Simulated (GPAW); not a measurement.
# STM contrast on 2H-VSe2 monolayer

Aim: Tersoff-Hamann images of 2H-VSe2 monolayer at several biases.

Program: GPAW 26.7.0. Level of theory: GPAW, PAW setups; layer in a repeated cell with vacuum, relaxation of atoms and in-plane cell, in the first sound run; inputs show where later runs differ. Results are calculated unless marked as measured.

### 1. The structure

The cell holds 3 atoms: 2 Se and 1 V. Its edges and angles: a = 3.330 Å, b = 3.330 Å, c = 19.492 Å, α = 90.0°, β = 90.0°, γ = 120.0°. Vacuum lies along c.

### 2. Relaxation

Forces are removed first; all later runs use this geometry.

run.py reads:

```python
import json
import numpy as np
from ase import Atoms
from ase.filters import FrechetCellFilter
from ase.optimize import BFGS
from gpaw import GPAW, PW

slab = Atoms(
    ['Se', 'V', 'Se'],
    positions=[
        [-0.00000, 1.92258, 8.00000],
        [0.00000, 0.00000, 9.74588],
        [-0.00000, 1.92258, 11.49177]],
    cell=[[3.33, 0.0, 0.0], [-1.665, 2.88386, 0.0], [0.0, 0.0, 19.4918]],
    pbc=[True, True, True],
    magmoms=[0.0, 1.0, 0.0])

slab.calc = GPAW(mode=PW(600), xc='PBE', kpts={'size': (12, 12, 1), 'gamma': True},
                 occupations={'name': 'fermi-dirac', 'width': 0.05}, nbands='160%',
                 convergence={'density': 1e-05}, maxiter=200,
                 symmetry={'tolerance': 1e-3}, txt='slab.txt')
result = {}
# The in-plane cell is free; stress needs a cell that repeats along all three vectors
path = []
opt = BFGS(FrechetCellFilter(slab, mask=[1, 1, 0, 0, 0, 1]), maxstep=0.2)
opt.attach(lambda: path.append((slab.get_potential_energy(), slab.positions.tolist(), slab.get_forces().tolist())))
result['relaxed'] = bool(opt.run(fmax=0.02, steps=45))
result['path'] = path
result['cell'] = slab.cell.tolist()
print('in-plane lattice', slab.cell.cellpar().round(4)[[0, 1, 5]])
energy = slab.get_potential_energy()
fermi = slab.calc.get_fermi_level()
v = slab.calc.get_electrostatic_potential().mean((0, 1)) - fermi
n = slab.calc.get_pseudo_density().mean((0, 1))
L = slab.cell[2, 2]
z = np.arange(len(v)) * L / len(v)
low, high = slab.positions[:, 2].min(), slab.positions[:, 2].max()
below, above = np.interp([low - 5.8, high + 5.8], z, v)
slopes = [np.interp(x, z, np.gradient(v, z)) for x in (low - 5.8, high + 5.8)]
eps = np.array([[slab.calc.get_eigenvalues(k, s) for k in range(len(slab.calc.get_ibz_k_points()))]
                for s in range(slab.calc.get_number_of_spins())]) - fermi
top, bottom = eps[eps < 0].max(), eps[eps > 0].min()
dipole = slab.get_dipole_moment()[2]
print(f'energy {energy:.4f} eV, Fermi level {fermi:.4f} eV, dipole {dipole:.5f} e A')
print(f'potential 5.8 A off the faces, from the Fermi level: lower {below:.4f} eV, upper {above:.4f} eV')
print(f'slope of the potential there: lower {slopes[0]:.5f}, upper {slopes[1]:.5f} eV/A')
print(f'nearest levels on the mesh: {top:.4f} and {bottom:.4f} eV')
print('magnetic moment', round(slab.get_magnetic_moment(), 3))
result.update(energy=energy, fermi=fermi, dipole=dipole, below=below, above=above, slopes=slopes, edges=[top, bottom],
              z=z.tolist(), v=v.tolist(), n=n.tolist(), positions=slab.positions.tolist(),
              forces=slab.get_forces(apply_constraint=False).tolist(), moments=slab.get_magnetic_moments().tolist())
json.dump(result, open('result.json', 'w'))
```

Launch:

```bash
$ OMP_NUM_THREADS=1 OPENBLAS_NUM_THREADS=1 python run.py
```

The program printed:

```text
Step          Energy          fmax
BFGS:    0      -17.382553        1.612209
BFGS:    1      -17.454730        1.379292
BFGS:    2      -17.604653        0.419056
BFGS:    3      -17.616860        0.211635
BFGS:    4      -17.618685        0.203191
BFGS:    5      -17.625273        0.071714
BFGS:    6      -17.625868        0.025028
BFGS:    7      -17.625932        0.001728
in-plane lattice [  3.3436   3.3436 120.    ]
energy -17.6250 eV, Fermi level -1.5897 eV, dipole -0.00016 e A
potential 5.8 A off the faces, from the Fermi level: lower 5.4498 eV, upper 5.4512 eV
slope of the potential there: lower -0.00031, upper -0.00030 eV/A
nearest levels on the mesh: -0.1107 and 0.1418 eV
magnetic moment 0.992
```

Elapsed: 9.9 min, on 1 thread of Arm Neoverse V2, shared host; peak memory 0.44 GiB.

Numbers from this step:

| Item | Value |
| --- | --- |
| dipole along the normal | -1.62e-4 e·Å |
| levels nearest the Fermi level on the mesh | -0.1107, 0.1418 eV from the Fermi level |
| site moments | -0.05027, 0.9569, -0.05027 μB |
| sum of the site moments | 0.8564 μB |

Electrostatic potential energy of an electron (without an applied field's), less the Fermi level, planar mean against z:

z (Å), electrostatic potential energy of an electron (without an applied field's), less the Fermi level, planar mean (eV) and a bar from the least value:
```
      0.0        5.5 ##############################
      0.5        5.5 ##############################
      1.0        5.5 ##############################
      1.5        5.5 ##############################
      2.0        5.4 ##############################
      2.5        5.4 ##############################
      3.0        5.4 ##############################
      3.5        5.4 ##############################
      4.0        5.4 ##############################
      4.5        5.4 ##############################
      5.0        5.4 ##############################
      5.5        5.4 ##############################
      6.0        5.4 ##############################
      6.5        5.1 #############################
      7.0        3.7 ############################
      7.5       -2.1 ####################
      8.0      -17.5 
      8.5      -11.5 ########
      9.0       -4.1 #################
      9.5      -10.8 #########
     10.0      -10.6 #########
     10.5       -4.1 #################
     11.0      -11.7 #######
     11.5      -17.2 
     12.0       -1.9 ####################
     12.5        3.7 ############################
     13.0        5.1 ##############################
     13.5        5.4 ##############################
     14.0        5.4 ##############################
     14.5        5.4 ##############################
     15.0        5.5 ##############################
     15.5        5.5 ##############################
     16.0        5.5 ##############################
     16.5        5.5 ##############################
     17.0        5.5 ##############################
     17.5        5.5 ##############################
     18.0        5.5 ##############################
     18.5        5.5 ##############################
     19.0        5.5 ##############################
```

Table of pseudo valence density, planar mean by z:

```tsv
z (Å)	pseudo valence density, planar mean (e/Å³)
0.00	0
0.52	0
1.04	0
1.57	0
2.09	0
2.61	0
3.13	2.1e-6
3.65	3.5e-6
4.18	2.2e-5
4.70	9.1e-5
5.22	4.3e-4
5.74	0.00198
6.27	0.0095
6.79	0.0459
7.31	0.192
7.83	0.362
8.35	0.344
8.88	0.390
9.40	0.847
9.92	1.31
10.44	0.392
10.96	0.439
11.49	0.255
12.01	0.280
12.53	0.0762
13.05	0.0161
13.57	0.00333
14.10	7.1e-4
14.62	1.5e-4
15.14	3.3e-5
15.66	8.6e-6
16.19	0
16.71	0
17.23	0
17.75	0
18.27	0
18.80	0
19.32	0
```

Site moment by atom:

```tsv
atom	site moment (μB)
Se1	-0.050
V2	0.957
Se3	-0.050
```

The relaxation lowered the energy of the cell by 0.243 eV (energies extrapolated to zero smearing; the optimiser's log prints free energies). The largest force left on a free atom is 0.0017 eV/Å.

### 3. Plane waves, PBE

The work function is the vacuum plateau of the electrostatic potential less the Fermi level; a dipole layer lets the two faces have plateaus of their own.

This step: GPAW, PAW setups; slab in vacuum (GPAW 26.7.0).

The cell differs from the one that the last finished run ended in (c 19.492 → 19.203 Å).

run.py reads:

```python
import json
import numpy as np
from ase import Atoms
from ase.dft.stm import STM
from gpaw import GPAW, PW

slab = Atoms(
    ['Se', 'V', 'Se'],
    positions=[
        [-0.00000, 1.93042, 8.00000],
        [-0.00000, 0.00000, 9.60145],
        [-0.00000, 1.93042, 11.20290]],
    cell=[[3.34357, 0.0, 0.0], [-1.67179, 2.89561, 0.0], [0.0, 0.0, 19.2029]],
    pbc=[True, True, False],
    magmoms=[0.0, 1.0, 0.0])

slab.calc = GPAW(mode=PW(400), xc='PBE', kpts={'size': (12, 12, 1), 'gamma': True},
                 occupations={'name': 'fermi-dirac', 'width': 0.05}, nbands='160%',
                 convergence={'density': 1e-05}, maxiter=200,
                 poissonsolver={'dipolelayer': 'xy'},
                 symmetry={'tolerance': 1e-3}, txt='slab.txt')
result = {}
energy = slab.get_potential_energy()
fermi = slab.calc.get_fermi_level()
v = slab.calc.get_electrostatic_potential().mean((0, 1)) - fermi
n = slab.calc.get_pseudo_density().mean((0, 1))
L = slab.cell[2, 2]
z = np.arange(len(v)) * L / len(v)
low, high = slab.positions[:, 2].min(), slab.positions[:, 2].max()
below, above = np.interp([low - 5.8, high + 5.8], z, v)
slopes = [np.interp(x, z, np.gradient(v, z)) for x in (low - 5.8, high + 5.8)]
eps = np.array([[slab.calc.get_eigenvalues(k, s) for k in range(len(slab.calc.get_ibz_k_points()))]
                for s in range(slab.calc.get_number_of_spins())]) - fermi
top, bottom = eps[eps < 0].max(), eps[eps > 0].min()
dipole = slab.get_dipole_moment()[2]
print(f'energy {energy:.4f} eV, Fermi level {fermi:.4f} eV, dipole {dipole:.5f} e A')
print(f'potential 5.8 A off the faces, from the Fermi level: lower {below:.4f} eV, upper {above:.4f} eV')
print(f'slope of the potential there: lower {slopes[0]:.5f}, upper {slopes[1]:.5f} eV/A')
print(f'nearest levels on the mesh: {top:.4f} and {bottom:.4f} eV')
print('magnetic moment', round(slab.get_magnetic_moment(), 3))
result.update(energy=energy, fermi=fermi, dipole=dipole, below=below, above=above, slopes=slopes, edges=[top, bottom],
              z=z.tolist(), v=v.tolist(), n=n.tolist(), positions=slab.positions.tolist(),
              forces=slab.get_forces(apply_constraint=False).tolist(), moments=slab.get_magnetic_moments().tolist())

# Images need the states of the whole zone, up to time reversal
slab.calc = slab.calc.fixed_density(symmetry={'point_group': False}, txt='states.txt', nbands='250%',
                                    convergence={'bands': 'CBM+1.8'})
stm = STM(slab)
result['stm'] = []
for bias in [-2.0, -1.0, 1.5]:
    height = high + 3.0
    current = stm.get_averaged_current(bias, height)
    x, y, h = stm.scan(bias, current)
    i, f = divmod(height / L * stm.ldos.shape[2], 1)
    I = abs((1 - f) * stm.ldos[:, :, int(i)] + f * stm.ldos[:, :, int(i) + 1])
    print(f'bias {bias} V: mean current at 3.0 A {current:.4e}, corrugation {np.ptp(h):.4f} A')
    result['stm'].append(dict(bias=bias, current=current, h=(h - high).tolist(), I=I.tolist()))
json.dump(result, open('result.json', 'w'))
```

The program printed:

```text
energy -17.5892 eV, Fermi level -1.5321 eV, dipole 0.00015 e A
potential 5.8 A off the faces, from the Fermi level: lower 5.4514 eV, upper 5.4514 eV
slope of the potential there: lower -0.00002, upper 0.00002 eV/A
nearest levels on the mesh: -0.1095 and 0.1411 eV
magnetic moment 0.991
bias -2.0 V: mean current at 3.0 A 2.4068e-04, corrugation 0.4457 A
bias -1.0 V: mean current at 3.0 A 9.6802e-05, corrugation 0.3853 A
bias 1.5 V: mean current at 3.0 A 9.4600e-05, corrugation 0.1825 A
```

Run time: 3.4 min. Hardware: 1 thread; peak memory 0.6 GiB.

Numbers from this step:

* dipole along the normal: 1.46e-4 e·Å
* levels nearest the Fermi level on the mesh: -0.1095, 0.1411 eV from the Fermi level
* upper work function: 5.451 eV
* lower work function: 5.451 eV
* site moments: -0.05016, 0.9556, -0.05016 μB
* corrugation -2: 0.4457 Å
* corrugation -1: 0.3853 Å
* corrugation 1.5: 0.1825 Å
* sum of the site moments: 0.8553 μB

The electrostatic potential energy of an electron (without an applied field's), less the Fermi level, planar mean by z:

```tsv
z (Å)	electrostatic potential energy of an electron (without an applied field's), less the Fermi level, planar mean (eV)
0.0	5.45
0.5	5.45
1.0	5.45
1.5	5.45
2.0	5.45
2.5	5.45
3.0	5.45
3.5	5.45
4.0	5.45
4.5	5.45
5.0	5.44
5.5	5.42
6.0	5.31
6.5	4.85
7.0	2.74
7.5	-5.69
8.0	-19.6
8.5	-7.61
9.0	-5.13
9.5	-12.6
10.0	-8.10
10.5	-4.57
11.0	-16.2
11.5	-12.4
12.0	0.541
12.5	4.34
13.0	5.20
13.5	5.39
14.0	5.44
14.5	5.45
15.0	5.45
15.5	5.45
16.0	5.45
16.5	5.45
17.0	5.45
17.5	5.45
18.0	5.45
18.5	5.45
19.0	5.45
```

Pseudo valence density, planar mean against z:

```tsv
z (Å)	pseudo valence density, planar mean (e/Å³)
0.00	0
0.64	0
1.28	0
1.92	0
2.56	0
3.20	0
3.84	1.3e-5
4.48	7.2e-5
5.33	9.0e-4
5.97	0.00611
6.61	0.0422
7.25	0.236
7.89	0.234
8.53	0.433
9.17	0.667
9.81	1.21
10.45	0.388
11.10	0.257
11.74	0.342
12.38	0.0785
13.02	0.0116
13.66	0.00170
14.51	1.4e-4
15.15	2.0e-5
15.79	4.8e-6
16.43	0
17.07	0
17.71	0
18.35	0
18.99	0
```

Tip height over the top atom over a1 and a2. Sample bias -2 V, constant current at the mean current 3.0 Å over the top atom.

Ten even steps from '0' (2.74 Å) to '9' (3.19 Å):
```
0124567777654210
1245778887754211
2457789987754211
4577999997754222
5678999987653223
6789999987643234
6789999876532235
6788988765432345
6777777654322345
6677766543222345
5555554332222334
4444433222222233
2222222233332222
1111223344433221
0011234555543211
0012456666654210
```
Columns: a1 from 0 to 0.938; rows upwards: a2 from 0 to 0.938.

Local density of states summed over the bias window over a1 and a2. Sample bias -2 V, constant height 3.0 Å over the top atom.

Values in units of 1e-4 arbitrary, 16 rows by 16 columns:
```
1.4 1.5 1.8 2.1 2.4 2.7 3.0 3.1 3.1 3.0 2.7 2.4 2.1 1.8 1.5 1.4
1.6 1.8 2.1 2.5 2.9 3.2 3.5 3.6 3.5 3.2 2.9 2.5 2.1 1.8 1.6 1.5
1.8 2.1 2.5 2.9 3.4 3.7 3.9 3.9 3.7 3.4 2.9 2.5 2.1 1.8 1.6 1.6
2.0 2.4 2.9 3.4 3.8 4.1 4.2 4.1 3.8 3.4 2.9 2.4 2.0 1.8 1.7 1.8
2.3 2.7 3.2 3.7 4.1 4.3 4.3 4.1 3.7 3.2 2.7 2.3 2.0 1.8 1.8 2.0
2.5 3.0 3.5 3.9 4.2 4.3 4.2 3.9 3.5 3.0 2.5 2.1 1.9 1.8 1.9 2.1
2.7 3.1 3.6 3.9 4.1 4.1 3.9 3.6 3.1 2.7 2.3 2.0 1.8 1.8 2.0 2.3
2.8 3.1 3.5 3.7 3.8 3.7 3.5 3.1 2.8 2.4 2.1 1.8 1.8 1.8 2.1 2.4
2.7 3.0 3.2 3.4 3.4 3.2 3.0 2.7 2.4 2.1 1.9 1.7 1.7 1.9 2.1 2.4
2.5 2.7 2.9 2.9 2.9 2.7 2.5 2.3 2.1 1.9 1.7 1.7 1.7 1.9 2.1 2.3
2.3 2.4 2.5 2.5 2.4 2.3 2.1 2.0 1.8 1.7 1.7 1.7 1.7 1.8 2.0 2.1
2.0 2.1 2.1 2.1 2.0 2.0 1.9 1.8 1.8 1.7 1.7 1.7 1.8 1.8 1.9 2.0
1.8 1.8 1.8 1.8 1.8 1.8 1.8 1.8 1.8 1.9 1.9 1.8 1.8 1.8 1.8 1.8
1.6 1.5 1.6 1.6 1.7 1.8 1.9 2.0 2.1 2.1 2.1 2.0 1.9 1.8 1.7 1.6
1.4 1.4 1.5 1.6 1.8 2.0 2.1 2.3 2.4 2.4 2.3 2.1 2.0 1.8 1.6 1.5
1.4 1.4 1.6 1.8 2.0 2.3 2.5 2.7 2.8 2.7 2.5 2.3 2.0 1.8 1.6 1.4
```
Columns: a1 from 0 to 0.938; rows upwards: a2 from 0 to 0.938.

Tip height over the top atom over a1 and a2. Sample bias -1 V, constant current at the mean current 3.0 Å over the top atom.

Values in Å, 16 rows by 16 columns:
```
2.80 2.83 2.88 2.94 3.00 3.04 3.06 3.07 3.07 3.06 3.04 3.00 2.94 2.88 2.83 2.80
2.84 2.88 2.94 3.00 3.05 3.08 3.09 3.10 3.09 3.08 3.05 3.00 2.94 2.88 2.84 2.82
2.88 2.94 3.00 3.05 3.09 3.12 3.13 3.13 3.12 3.09 3.05 3.00 2.94 2.88 2.85 2.85
2.93 3.00 3.05 3.09 3.12 3.15 3.16 3.15 3.12 3.09 3.05 3.00 2.93 2.88 2.87 2.88
2.98 3.04 3.08 3.12 3.15 3.17 3.17 3.15 3.12 3.08 3.04 2.98 2.93 2.89 2.89 2.93
3.02 3.06 3.09 3.13 3.16 3.17 3.16 3.13 3.09 3.06 3.02 2.96 2.92 2.90 2.92 2.96
3.04 3.07 3.10 3.13 3.15 3.15 3.13 3.10 3.07 3.04 2.99 2.94 2.91 2.91 2.94 2.99
3.04 3.07 3.09 3.12 3.12 3.12 3.09 3.07 3.04 3.00 2.95 2.91 2.90 2.91 2.95 3.00
3.04 3.06 3.08 3.09 3.09 3.08 3.06 3.04 3.00 2.96 2.92 2.89 2.89 2.92 2.96 3.00
3.02 3.04 3.05 3.05 3.05 3.04 3.02 2.99 2.95 2.92 2.89 2.88 2.89 2.92 2.95 2.99
2.98 3.00 3.00 3.00 3.00 2.98 2.96 2.94 2.91 2.89 2.88 2.88 2.89 2.91 2.94 2.96
2.93 2.94 2.94 2.94 2.93 2.93 2.92 2.91 2.90 2.89 2.89 2.89 2.90 2.91 2.92 2.93
2.88 2.88 2.88 2.88 2.88 2.89 2.90 2.91 2.91 2.92 2.92 2.91 2.91 2.90 2.89 2.88
2.84 2.83 2.84 2.85 2.87 2.89 2.92 2.94 2.95 2.96 2.95 2.94 2.92 2.89 2.87 2.85
2.80 2.80 2.82 2.85 2.88 2.93 2.96 2.99 3.00 3.00 2.99 2.96 2.93 2.88 2.85 2.82
2.78 2.80 2.84 2.88 2.93 2.98 3.02 3.04 3.04 3.04 3.02 2.98 2.93 2.88 2.84 2.80
```
Columns: a1 from 0 to 0.938; rows upwards: a2 from 0 to 0.938.

Local density of states summed over the bias window over a1 and a2. Sample bias -1 V, constant height 3.0 Å over the top atom.

Ten even steps from '0' (0.61 × 1e-4 arbitrary) to '9' (1.58 × 1e-4 arbitrary):
```
0012345665432100
0123567776532100
1235678876532100
2356899986532111
3467999976432112
4578999875422122
4678998764321123
4677877643211123
4566665432211223
4455544322111223
3333332211111122
2222222111111122
1111111112211111
0000112222222110
0000122333322100
0001234444432100
```
Columns: a1 from 0 to 0.938; rows upwards: a2 from 0 to 0.938.

Tip height over the top atom over a1 and a2. Sample bias 1.5 V, constant current at the mean current 3.0 Å over the top atom.

Ten even steps from '0' (2.89 Å) to '9' (3.07 Å):
```
0124567887654210
1245788988754210
2457899998754211
4578999998754323
5689999998654334
6789999987654445
7899999987655556
7889998876655566
7788887766555566
6677766665555566
5555555555555555
4444444555555544
2222334555555433
1111234566654321
0001345666654310
0012456777654210
```
Columns: a1 from 0 to 0.938; rows upwards: a2 from 0 to 0.938.

Local density of states summed over the bias window over a1 and a2. Sample bias 1.5 V, constant height 3.0 Å over the top atom.

Ten even steps from '0' (0.76 × 1e-4 arbitrary) to '9' (1.15 × 1e-4 arbitrary):
```
0012456776542100
0124577877542100
1245788887542111
3457899987543212
4578999987543223
5678999876543334
6788998876543345
6778887765444445
6677776654444445
5555555544444445
4444444444444444
3222333344444333
1111223344443322
0001123444443211
0001234555543210
0001345666543100
```
Columns: a1 from 0 to 0.938; rows upwards: a2 from 0 to 0.938.

The potential is flat to 2.0e-5 eV/Å where it is read, so the vacuum is wide enough.

### 4. Outcome

* work function, both faces: 5.45 eV
* dipole along the normal: 1.5e-4 e Å, near the numerical noise
* corrugation at -2 V: 0.446 Å
* corrugation at -1 V: 0.385 Å
* corrugation at 1.5 V: 0.183 Å

**Reading.** The corrugation at constant current is largest at -2 V, where the tip height varies by 0.45 Å over the cell. Negative sample bias images filled states, positive bias empty ones. The images are of Tersoff-Hamann type: an s-wave tip, no tip-sample forces, heights closer than in a microscope. One magnetic start was tried; another order may lie lower. The layer's cell and atoms come from the relaxation; spin-orbit coupling and temperature are left out.

[Logs are printed without paths, hosts, clocks, repeated set-up lines and the standing remarks that a program may print on its own settings, such as how far it seeks lower states.]

[Hosts, paths, dates, database ids (printed as entryN), source tags and the programs' standing remarks are cut or masked in the printed files.]
